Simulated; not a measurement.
Computed results, one entry a study.

**LiZrBr3 (built on the sites of a database entry of CsSnBr3): from the cell to its phonons**

The structure is cubic, space group Pm-3m (No. 221). Conventional cell: a = 5.288 Å, b = 5.288 Å, c = 5.288 Å, α = 90.00°, β = 90.00°, γ = 90.00°. Nearest to Li lie 12 Br at 3.74 Å. Zr has 6 Br at 2.64 Å nearest. Nearest to Br lie 2 Zr at 2.64 Å. Farther neighbours and most contacts between anions are not listed.

```
method                                                  : DFT PBEsol, scalar-relativistic, plane waves, norm-conserving pseudopotentials
program                                                 : unnamed code
settings of one run                                     : cutoff 1006.82 eV, 8×8×8 k-mesh, 2×2×2 q-mesh, Methfessel-Paxton occupations, smearing width 0.2 eV, PAW set nc
cost                                                    : 5 runs, 17 min in all on 4 threads of Arm Neoverse V1, shared host (the runs of this entry)
notes                                                   : The structure was built from a prototype and need not be the compound’s stable phase. The program’s warnings: vibrations at or below zero. With no gap, or one that is small against the smearing, the frequencies hang on the k mesh and the smearing, most of all near Kohn anomalies. The starting cell was built on a prototype and not taken from a measurement, so the phase need not exist. These are harmonic frequencies at zero temperature: anharmonic shifts, linewidths and thermal expansion are left out.
space group after relaxation (within 0.01 Å)            : Pm-3m
volume per atom                                         : 29.6 Å³
electronic character                                    : no gap on this mesh
highest optical mode at the zone centre (no LO-TO term) : 254 cm⁻¹
lowest optical zone-centre mode                         : -154 cm⁻¹
lowest mode on the q mesh (acoustic modes at Γ apart)   : -154 cm⁻¹
highest frequency on the path or at a solved wavevector : 254 cm⁻¹
imaginary modes on the 2×2×2 q mesh                     : yes
```

Modes are clearly imaginary (beyond 10i cm⁻¹) at 4 of the 4 irreducible wavevectors, most at Γ (154.0i cm⁻¹), so this structure is not a minimum of the energy. The optical modes at Γ span -154 to 254 cm⁻¹ (negative means imaginary).

[Logs are printed without paths, hosts, clocks, repeated set-up lines and the standing remarks that a program may print on its own settings, such as how far it seeks lower states.]

[Hosts, paths, dates, database ids (printed as entryN), source tags and the programs' standing remarks are cut or masked in the printed files.]
